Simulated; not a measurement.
# Scatterers in a Ru chain started as a zigzag, part 2 of 3

Wanted: T(E), conductance and thermopower of the chain with each of a few defects.

DFT PBE, plane waves, PAW; relaxation of a chain's period (the session's first sound run).

So far. Step 2 (The relaxed wire): The cell's length comes to 3.620 Å with an absolute moment of 1.54 μB a cell. That is -26 % against the start, more than a small adjustment.

### 3. The perfect wire

This step: DFT PBE, plane waves, PAW; channels and complex bands of a perfect chain.

At the relaxed period the Bloch states of the perfect chain are found at each energy: those that move forward count the open channels, and those that decay describe how a disturbance dies away inside the wire itself. An energy step of 0.035 eV is under the 0.039 eV that the program asks for its thermal average at 300 K.

Contents of input.yaml:

```yaml
crystal:
  lattice:
    - [9.0, 0.0, 0.0]
    - [0.0, 7.5, 0.0]
    - [0.0, 0.0, 3.6201400322]
  atoms:
    - { symbol: Ru, position: [0.429796408, 0.5, 0.0], spin: 0.52 }
    - { symbol: Ru, position: [0.570203592, 0.5, 0.5], spin: 0.52 }
magnetization:
  spin_polarized: true
kpoints:
  mp_grid: { grid: [1, 1, 23] }
scf:
  occupations: { method: fermi_dirac, width: 0.05 }
hamiltonian:
  xc: pbe
output:
  transmission:
    e_range: [-2, 2]
    de: 0.035
    kmesh: [1, 1]
    reduced_basis: true
    leads: [[0, 0]]
```

Command:

```
> dft run input.yaml --threads 4 --pin off --max-ram 8192MiB --backend cpu --events-out ev --progress --plain --runs-dir out
```

Numbers of over 12 decimals in the logs are rounded to 6 here.

What it wrote:

```text
[...]
Crystal: 2 atoms, lattice volume = 244.359 Å³
Basis set: ecut = 420 eV, 4755 PW (Γ)
Bands: 21, of which v1, the nominal top of the filled ones, is band 16 counted from 1 (15 counted from 0)
Symmetry: 8 space group operations
[...]
k-points: 12 of 23
[...]
Starting moments: Σ|m| = 1.04 μB on 2 of 2 sites
[...]
SCF iter   1: F=—  HF=-11751.757781 eV  |F-HF|=—  |Δ(HF+E_count)|=         —  Δρ=1.86e-2 (↑1.86e-2 ↓1.47e-2)  dr2=2.98e0  dr2_m=7.46e-2  M=0.442 μB ∫|m|=0.452 μB  β_m=0.30  ethr=3.10e-3  ⟨swp⟩=6.0  Hψ=2279  notcnv=0
[...]
SCF iter  10: F=-11750.555002 eV  HF=-11750.555002 eV  |F-HF|=3.09e-11  |Δ(HF+E_count)|=   1.62e-8  Δρ=4.50e-7 (↑3.20e-7 ↓4.50e-7)  dr2=4.52e-10  dr2_m=1.53e-10  M=1.518 μB ∫|m|=1.542 μB  ethr=1.89e-11  ⟨swp⟩=1.0  Hψ=1510  notcnv=0
SCF 1 converged in 10 iterations: F = -11750.555002 eV  dr2 = 4.52e-10
[...]
transmission: 10 of 60 steps passed
transmission: 15 of 60 steps passed
[...]
transmission: 60 of 60 steps passed
SCF converged after 10 iterations
Magnetization: 1.5184 μB (16.7592 up, 15.2408 down)
Absolute magnetization: 1.5415 μB (∫|ρ↑−ρ↓|, with the PAW one-centre terms)
[...]
Per-site moments (μB) at R_I (Å): [(0.519096, 0.910607), (0.519096, 0.910607)]
Free energy (F): -11750.555002 eV
[...]
Internal energy: -11750.531172 eV  (E = F + TS)
E sigma→0 (E₀):  -11750.543087 eV
Entropy (-TS):   -0.023830 eV (-11.915 meV/atom)
Fermi energy:    -1.103718 eV
[...]
--- Band table (eV; the first three rows and the last of 24) ---
  k-point 0 ↑: bands = [... 12 lower, -3.3170, -3.2958, -2.3585, -1.4334, -0.8017, -0.6321, -0.2890, 0.0142, ... 1 higher]
  k-point 1 ↑: bands = [... 12 lower, -3.3158, -3.3004, -2.3314, -1.4379, -0.9260, -0.6487, -0.2038, 0.0414, ... 1 higher]
  k-point 2 ↑: bands = [... 12 lower, -3.3744, -3.2500, -2.2541, -1.4515, -1.1861, -0.6903, -0.0588, 0.1231, ... 1 higher]
  k-point 11 ↓: bands = [... 12 lower, -2.2563, -2.2227, -1.0016, -0.9219, -0.5713, -0.5129, 0.7507, 1.1614, ... 1 higher]
--- Transmission ---
  basis      : 595 plane waves across, 5 finite elements along
  points     : 1, standing for a mesh of 1 x 1
  filling    : by the input's occupations and mesh, since the crystals that have channels conduct as metals do. If one of these is a semiconductor, that mesh has misplaced its level
  energies   : 115 from -2.000000 to 1.990000 eV about the Fermi level, 0.035000 eV apart; the leads are filled to 0.000000 eV, and channels, transmission and decay are at -0.005000 eV
  crystal 0  : Ru2, at the sites [0, 0], period 3.6201 Å: whole cells are its period
    offset         : up to 0.0000 Å between an atom of the period and one for which it stands
    filled         : 12.5 meV under the level at which it is neutral
    channels       : 2.000000e0 up, 3.000000e0 down
    conductance    : 2.8697e14 S/m² at 300 K; may be off by some 0.0 % by where its bands' edges are placed, 0.0 % from the distance to neutral
```

Run time: 41 s. Hardware: 4 threads of Intel Xeon Platinum 8259CL at 2.50GHz (Skylake/Cascade Lake), shared host; peak memory 0.76 GiB; 2.4 min of CPU time.

Numbers from this step:

- energy at zero smearing: -11750.5431 eV
- total moment: 1.518 μB
- absolute moment: 1.542 μB
- channels at the energy nearest the Fermi level, spin up: 2
- channels at the energy nearest the Fermi level, spin down: 3
- conductance of the lead as this run defines it: 2.500 G₀
- band gap: 0 eV

Table of open channels of the lead by energy, zero at the Fermi level:

```csv
energy (eV),spin up,spin down
-2.00,2,2
-1.90,2,2
-1.79,2,2
-1.69,4,1
-1.58,2,1
-1.48,0,2
-1.37,0,2
-1.23,3,2
-1.12,3,2
-1.02,3,0
-0.92,3,0
-0.81,3,2
-0.70,3,3
-0.60,3,3
-0.49,5,3
-0.39,3,3
-0.28,2,3
-0.18,2,3
-0.07,2,3
-0.01,2,3
0.07,2,3
0.17,2,3
0.28,2,3
0.38,1,3
0.48,0,3
0.59,0,3
0.69,0,1
0.80,0,1
0.91,1,0
1.01,1,0
1.11,1,0
1.22,4,1
1.36,2,2
1.47,2,2
1.57,2,4
1.68,2,2
1.78,2,2
1.89,2,2
1.99,2,2
```

Spin up; the slowest values at each energy, most degenerate partners merged, listed up to 1.5 1/Å. The Im kz of the slowest decaying states by energy, zero at the Fermi level:

```csv
energy (eV),decay 1 (Å⁻¹),decay 2 (Å⁻¹),decay 3 (Å⁻¹),decay 4 (Å⁻¹)
-2.000,0.217,0.227,0.326,0.809
-1.790,0.139,0.292,0.320,0.776
-1.615,0.121,0.251,0.378,0.748
-1.405,0.0183,0.170,0.213,0.439
-1.195,0.244,0.505,0.678,0.782
-0.985,0.247,0.629,0.640,1.03
-0.810,0.222,0.606,0.612,1.00
-0.600,0.110,0.561,0.586,0.977
-0.390,0.0926,0.503,0.550,0.949
-0.215,0.151,0.405,0.510,0.925
-0.005,0.182,0.442,0.496,0.896
0.205,0.197,0.313,0.498,0.625
0.415,0.0600,0.202,0.401,0.418
0.590,0.0753,0.170,0.198,0.341
0.800,0.0273,0.182,0.230,0.261
1.010,0.146,0.151,0.247,0.606
1.185,0.0624,0.247,0.639,0.712
1.395,0.163,0.234,0.671,0.679
1.605,0.209,0.265,0.646,0.699
1.815,0.169,0.326,0.614,0.722
```

Spin down; the slowest values at each energy, most degenerate partners merged, listed up to 1.5 1/Å. Im kz of the slowest decaying states against energy, zero at the Fermi level:

```csv
energy (eV),decay 1 (Å⁻¹),decay 2 (Å⁻¹),decay 3 (Å⁻¹),decay 4 (Å⁻¹)
-2.0000,0.217,0.370,0.442,0.841
-1.7550,0.210,0.286,0.357,0.804
-1.5100,0.185,0.230,0.330,0.766
-1.2650,0.109,0.285,0.322,0.726
-0.9850,0.0573,0.158,0.196,0.397
-0.7400,0.235,0.459,0.638,0.782
-0.4950,0.267,0.580,0.594,0.622
-0.2500,0.272,0.547,0.572,0.940
-0.0050,0.245,0.496,0.531,0.905
0.2400,0.177,0.438,0.471,0.870
0.4850,0.195,0.365,0.371,0.833
0.7650,0.0654,0.200,0.282,0.315
1.0100,0.0711,0.190,0.206,0.296
1.2550,0.108,0.160,0.244,0.535
1.5000,0.0678,0.245,0.590,0.667
1.7450,0.155,0.228,0.626,0.633
```

By hand: the program gives 2.8697 × 10^14 S/m² over the cell's cross-section of 67.50 Å² = 6.750 × 10^-19 m², so one cell conducts 1.937 × 10^-4 S. Divided by G0 = 2e²/h = 7.748 × 10^-5 S this is 2.50 G0, a resistance of 5.16 kΩ.

At the computed energy nearest the Fermi level there are 2 spin-up and 3 spin-down channels, and the thermal average gives 2.50 G₀.

### 4. Relaxation of the scattering region

This step: DFT PBE, plane waves, PAW; relaxation of a junction in a chain, ends held.

System of this step: Ru chain started as a zigzag, F placed at the side, top site. The cell holds 15 atoms: 14 Ru and 1 F. Its edges and angles: a = 9.000 Å, b = 7.500 Å, c = 25.341 Å, α = 90.0°, β = 90.0°, γ = 90.0°. Regions: held atoms, 12 atoms (12 Ru); free atoms, 3 atoms (2 Ru and 1 F). Vacuum lies along a and b. The structure's axis is c.

3 atoms at the defect are free to relax, while 12 stay where the perfect chain has them, so that the ends still repeat as a lead.

Contents of input.yaml:

```yaml
crystal:
  lattice:
    - [9.0, 0.0, 0.0]
    - [0.0, 7.5, 0.0]
    - [0.0, 0.0, 25.3409802251]
  atoms:
    - { symbol: Ru, position: [0.429796408, 0.5, 0.0], spin: 0.52 }
    - { symbol: Ru, position: [0.570203592, 0.5, 0.071428571], spin: 0.52 }
    - { symbol: Ru, position: [0.429796408, 0.5, 0.142857143], spin: 0.52 }
    - { symbol: Ru, position: [0.570203592, 0.5, 0.214285714], spin: 0.52 }
    - { symbol: Ru, position: [0.429796408, 0.5, 0.285714286], spin: 0.52 }
    - { symbol: Ru, position: [0.570203592, 0.5, 0.357142857], spin: 0.52 }
    - { symbol: Ru, position: [0.429796408, 0.5, 0.428571429], spin: 0.52 }
    - { symbol: Ru, position: [0.570203592, 0.5, 0.5], spin: 0.52 }
    - { symbol: Ru, position: [0.429796408, 0.5, 0.571428571], spin: 0.52 }
    - { symbol: Ru, position: [0.570203592, 0.5, 0.642857143], spin: 0.52 }
    - { symbol: Ru, position: [0.429796408, 0.5, 0.714285714], spin: 0.52 }
    - { symbol: Ru, position: [0.570203592, 0.5, 0.785714286], spin: 0.52 }
    - { symbol: Ru, position: [0.429796408, 0.5, 0.857142857], spin: 0.52 }
    - { symbol: Ru, position: [0.570203592, 0.5, 0.928571429], spin: 0.52 }
    - { symbol: F, position: [0.429796408, 0.762546667, 0.428571429] }
magnetization:
  spin_polarized: true
kpoints:
  mp_grid: { grid: [1, 1, 3] }
scf:
  occupations: { method: fermi_dirac, width: 0.05 }
hamiltonian:
  xc: pbe
relax:
  constraints: [{ sites: [0, 1, 2, 3, 4, 5, 8, 9, 10, 11, 12, 13] }]
  f_tol: 0.03
  max_steps: 40
```

What it wrote:

```text
Warning: crystal.symmetry: narrowed to the stabiliser of the relax constraints — unitary ops 2 → 1; lowered at sites 5, 7 (the operations that carried what is held of a site onto what its image site leaves free; the constrained walk keeps no symmetry that its constraints do not admit)
[...]
Crystal: 15 atoms, lattice volume = 1710.516 Å³
Basis set: ecut = 420 eV, 33491 PW (Γ), exchange–correlation on 128×108×360 points (8 copies of the dense FFT grid, shifted against one another)
Bands: 143, of which v1, the nominal top of the filled ones, is band 116 counted from 1 (115 counted from 0)
Symmetry: 1 space group operations
k-points: 2 of 3 (time reversal used)
[...]
Starting moments: Σ|m| = 7.28 μB on 14 of 15 sites
[...]
SCF iter   1: F=—  HF=-83071.834883 eV  |F-HF|=—  |Δ(HF+E_count)|=         —  Δρ=1.89e-2 (↑1.89e-2 ↓1.76e-2)  dr2=2.50e1  dr2_m=4.05e-1  M=6.374 μB ∫|m|=6.423 μB  β_m=0.30  ethr=3.10e-3  ⟨swp⟩=6.8  Hψ=2134  notcnv=0
[...]
SCF iter  13: F=-83062.389481 eV  HF=-83062.389486 eV  |F-HF|=5.82e-6  |Δ(HF+E_count)|=   4.22e-6  Δρ=1.33e-5 (↑1.33e-5 ↓8.56e-6)  dr2=7.52e-6  dr2_m=1.12e-6  M=9.869 μB ∫|m|=10.189 μB  ethr=4.44e-9  ⟨swp⟩=3.0  Hψ=1522  notcnv=0
SCF 1 converged in 13 iterations: F = -83062.389481 eV  dr2 = 7.52e-6
[...]
relax step   1: F+E_penalty+E_count = -83062.38948058 eV  Δ(F+E_penalty+E_count) = +0.000e0 eV  max|allowed force component| = 1.796e0 eV/Å  Δτ_max = 0.0000 Å  (13 SCF iters, dr2 threshold 2.25e-5 eV, accepted)
[...]
SCF iter   6: F=-83062.706800 eV  HF=-83062.706831 eV  |F-HF|=3.15e-5  |Δ(HF+E_count)|=   5.01e-5  Δρ=3.06e-5 (↑2.36e-5 ↓3.06e-5)  dr2=4.59e-5  dr2_m=5.39e-6  M=9.747 μB ∫|m|=10.111 μB  ethr=3.81e-8  ⟨swp⟩=2.0  Hψ=1947  notcnv=0
SCF 2 converged in 6 iterations: F = -83062.706800 eV  dr2 = 4.59e-5
[...]
relax step   2: F+E_penalty+E_count = -83062.70679980 eV  Δ(F+E_penalty+E_count) = -3.173e-1 eV  max|allowed force component| = 1.662e0 eV/Å  Δτ_max = 0.1998 Å  (6 SCF iters, dr2 threshold 1.00e-4 eV, accepted)
SCF iter   1: F=—  HF=-83062.901655 eV  |F-HF|=—  |Δ(HF+E_count)|=         —  Δρ=3.46e-3 (↑3.46e-3 ↓3.04e-3)  dr2=3.40e-1  dr2_m=2.59e-2  M=9.651 μB ∫|m|=10.099 μB  β_m=0.30  ethr=8.28e-4  ⟨swp⟩=5.8  Hψ=1484  notcnv=0  defer=8
[...]
SCF iter   8: F=-83062.881258 eV  HF=-83062.881292 eV  |F-HF|=3.43e-5  |Δ(HF+E_count)|=   8.44e-5  Δρ=3.34e-5 (↑3.34e-5 ↓2.76e-5)  dr2=4.99e-5  dr2_m=7.94e-6  M=9.711 μB ∫|m|=10.008 μB  ethr=3.83e-8  ⟨swp⟩=2.0  Hψ=2113  notcnv=0
SCF 3 converged in 8 iterations: F = -83062.881258 eV  dr2 = 4.99e-5
relax step   3: F+E_penalty+E_count = -83062.88125817 eV  Δ(F+E_penalty+E_count) = -1.745e-1 eV  max|allowed force component| = 1.687e0 eV/Å  Δτ_max = 0.1945 Å  (8 SCF iters, dr2 threshold 1.00e-4 eV, accepted)
[... from here on, the SCF cycles and remarks between the steps are left out ...]
relax step   4: F+E_penalty+E_count = -83063.02104284 eV  Δ(F+E_penalty+E_count) = -1.398e-1 eV  max|allowed force component| = 3.299e-1 eV/Å  Δτ_max = 0.1947 Å  (8 SCF iters, dr2 threshold 1.00e-4 eV, accepted)
relax step   5: F+E_penalty+E_count = -83063.06864045 eV  Δ(F+E_penalty+E_count) = -4.760e-2 eV  max|allowed force component| = 2.322e-1 eV/Å  Δτ_max = 0.1930 Å  (9 SCF iters, dr2 threshold 6.80e-6 eV, accepted)
relax step   6: F+E_penalty+E_count = -83063.08666524 eV  Δ(F+E_penalty+E_count) = -1.802e-2 eV  max|allowed force component| = 1.131e-1 eV/Å  Δτ_max = 0.2000 Å  (10 SCF iters, dr2 threshold 3.37e-6 eV, accepted)
relax step   7: F+E_penalty+E_count = -83063.09906642 eV  Δ(F+E_penalty+E_count) = -1.240e-2 eV  max|allowed force component| = 1.023e-1 eV/Å  Δτ_max = 0.1924 Å  (10 SCF iters, dr2 threshold 3.04e-6 eV, accepted)
relax step   8: F+E_penalty+E_count = -83063.10777048 eV  Δ(F+E_penalty+E_count) = -8.704e-3 eV  max|allowed force component| = 9.693e-2 eV/Å  Δτ_max = 0.1950 Å  (10 SCF iters, dr2 threshold 2.48e-6 eV, accepted)
relax step   9: F+E_penalty+E_count = -83063.11171971 eV  Δ(F+E_penalty+E_count) = -3.949e-3 eV  max|allowed force component| = 1.820e-1 eV/Å  Δτ_max = 0.1936 Å  (8 SCF iters, dr2 threshold 7.69e-6 eV, accepted)
relax step  10: F+E_penalty+E_count = -83063.11265436 eV  Δ(F+E_penalty+E_count) = -9.346e-4 eV  max|allowed force component| = 2.162e-1 eV/Å  Δτ_max = 0.1638 Å  (7 SCF iters, dr2 threshold 2.97e-5 eV, accepted)
relax step  11: F+E_penalty+E_count = -83063.11551400 eV  Δ(F+E_penalty+E_count) = -2.860e-3 eV  max|allowed force component| = 1.481e-1 eV/Å  Δτ_max = 0.0542 Å  (5 SCF iters, dr2 threshold 4.67e-5 eV, accepted)
relax step  12: F+E_penalty+E_count = -83063.11631526 eV  Δ(F+E_penalty+E_count) = -8.013e-4 eV  max|allowed force component| = 1.051e-2 eV/Å  Δτ_max = 0.0200 Å  (5 SCF iters, dr2 threshold 1.03e-5 eV, accepted)
[...]
SCF iter   5: F=-83063.116318 eV  HF=-83063.116318 eV  |F-HF|=2.27e-8  |Δ(HF+E_count)|=   2.48e-8  Δρ=9.65e-7 (↑5.76e-7 ↓9.65e-7)  dr2=3.25e-8  dr2_m=5.95e-9  M=9.398 μB ∫|m|=9.729 μB  ethr=2.92e-11  ⟨swp⟩=2.0  Hψ=1627  notcnv=0
SCF 13 converged in 5 iterations: F = -83063.116318 eV  dr2 = 3.25e-8
relax step  13: F+E_penalty+E_count = -83063.11631840 eV  Δ(F+E_penalty+E_count) = -3.141e-6 eV  max|allowed force component| = 1.045e-2 eV/Å  Δτ_max = 0.0000 Å  (5 SCF iters, accepted)
SCF converged after 5 iterations
Magnetization: 9.3976 μB (120.1988 up, 110.8012 down)
Absolute magnetization: 9.7307 μB (∫|ρ↑−ρ↓|, with the PAW one-centre terms)
[...]
Per-site moments (μB) at R_I (Å): [(0.513101, 0.910607), (0.533054, 0.910607), (0.496993, 0.910607), (0.504749, 0.910607), (0.549563, 0.910607), (0.348653, 0.910607), (-0.044540, 0.777540), (0.363976, 0.918092), (0.554401, 0.910607), (0.496602, 0.910607), (0.485841, 0.910607), (0.534316, 0.910607), (0.515806, 0.910607), (0.524840, 0.910607), (-0.015634, 0.777540)]
Free energy (F): -83063.116318 eV
[...]
Internal energy: -83062.946211 eV  (E = F + TS)
E sigma→0 (E₀):  -83063.031265 eV
Entropy (-TS):   -0.170108 eV (-11.341 meV/atom)
Fermi energy:    -1.190509 eV
[...]
--- Forces (eV/Å), atoms counted from 1 ---
  atom   1  Ru     0.01127774    -0.00169790     0.02225692
  atom   2  Ru    -0.01053848    -0.00296779     0.01810875
  atom   3  Ru    -0.01504349     0.00294751     0.02522930
  atom   4  Ru     0.14540195    -0.01709509     0.00708534
  atom   5  Ru    -0.25527122     0.01783399     0.35290185
  atom   6  Ru     0.10560559    -0.00363598     0.36547325
  atom   7  Ru     0.00673822     0.00598539     0.00432759
  atom   8  Ru    -0.00567812    -0.00010921    -0.00947776
  atom   9  Ru    -0.07511829     0.04106270    -0.56441285
  atom  10  Ru     0.13286283    -0.03199237    -0.14160890
  atom  11  Ru    -0.03654404     0.00222736    -0.03086781
  atom  12  Ru    -0.00054197    -0.00210612    -0.02706786
  atom  13  Ru     0.00722682    -0.00300404    -0.01814481
  atom  14  Ru    -0.00985264     0.00300355    -0.00426034
  atom  15  F     -0.00047693    -0.01045098     0.00043866
  max |Σ_I F_I| component: 4.80e-5 eV/Å
--- Relaxed structure (13 steps of the walk, 13 accepted, 0 SCFs on fresh bases) ---
  F+E_penalty+E_count = -83063.11631840 eV   max|allowed force component| = 1.045e-2 eV/Å
  atoms:
    - { symbol: Ru, position: [0.429796408, 0.5, 9.999997311697466e-11] }
    - { symbol: Ru, position: [0.570203592, 0.5, 0.071429] }
    - { symbol: Ru, position: [0.429796408, 0.5, 0.1428571431] }
    - { symbol: Ru, position: [0.570203592, 0.5, 0.2142857141] }
    - { symbol: Ru, position: [0.429796408, 0.5, 0.2857142861] }
    - { symbol: Ru, position: [0.570203592, 0.5, 0.3571428571] }
    - { symbol: Ru, position: [0.466355, 0.627913, 0.427821] }
    - { symbol: Ru, position: [0.565269, 0.490992, 0.497375] }
    - { symbol: Ru, position: [0.429796408, 0.5, 0.5714285711] }
    - { symbol: Ru, position: [0.570203592, 0.5, 0.6428571431] }
    - { symbol: Ru, position: [0.429796408, 0.5, 0.7142857141] }
    - { symbol: Ru, position: [0.570203592, 0.5, 0.7857142861] }
    - { symbol: Ru, position: [0.429796408, 0.5, 0.857143] }
    - { symbol: Ru, position: [0.570203592, 0.5, 0.9285714286] }
    - { symbol: F, position: [0.476155, 0.878938, 0.428888] }
```

Elapsed: 5.6 min, on 4 threads; peak memory 3.8 GiB; 18 min of CPU time.

Relaxation path:

```csv
step,energy less that of the first step (eV),largest force component (eV/Å)
1,0.0000,1.7965
2,-0.3173,1.6624
3,-0.4918,1.6871
4,-0.6316,0.3299
5,-0.6792,0.2322
6,-0.6972,0.1131
7,-0.7096,0.1023
8,-0.7183,0.0969
9,-0.7222,0.1820
10,-0.7232,0.2162
11,-0.7260,0.1481
12,-0.7268,0.0105
13,-0.7268,0.0105
```

The atoms that moved most (Å):

```csv
atom,dx,dy,dz,length
Ru7,0.329,0.959,-0.019,1.014
F15,0.417,0.873,0.008,0.968
Ru8,-0.044,-0.068,-0.067,0.105
```

This step gave:

```
energy at zero smearing : -83063.0313 eV
total moment            : 9.398 μB
absolute moment         : 9.731 μB
```

Site moment by atom:

```csv
atom,site moment (μB)
Ru1,0.513
Ru2,0.533
Ru3,0.497
Ru4,0.505
Ru5,0.550
Ru6,0.349
Ru7,-0.045
Ru8,0.364
Ru9,0.554
Ru10,0.497
Ru11,0.486
Ru12,0.534
Ru13,0.516
Ru14,0.525
F15,-0.016
```

The largest force component on a free atom ends at 0.010 eV/Å, under the limit of 0.03. F ends nearest to Ru at 1.88 Å. 1 atom of the wire itself, hydrogen apart, moved by over 0.45 Å, up to 1.01 Å.

(Continued in part 3 of 3.)

[Logs are printed without paths, hosts, clocks, repeated set-up lines and the standing remarks that a program may print on its own settings, such as how far it seeks lower states.]

[Hosts, paths, dates, database ids (printed as entryN), source tags and the programs' standing remarks are cut or masked in the printed files.]
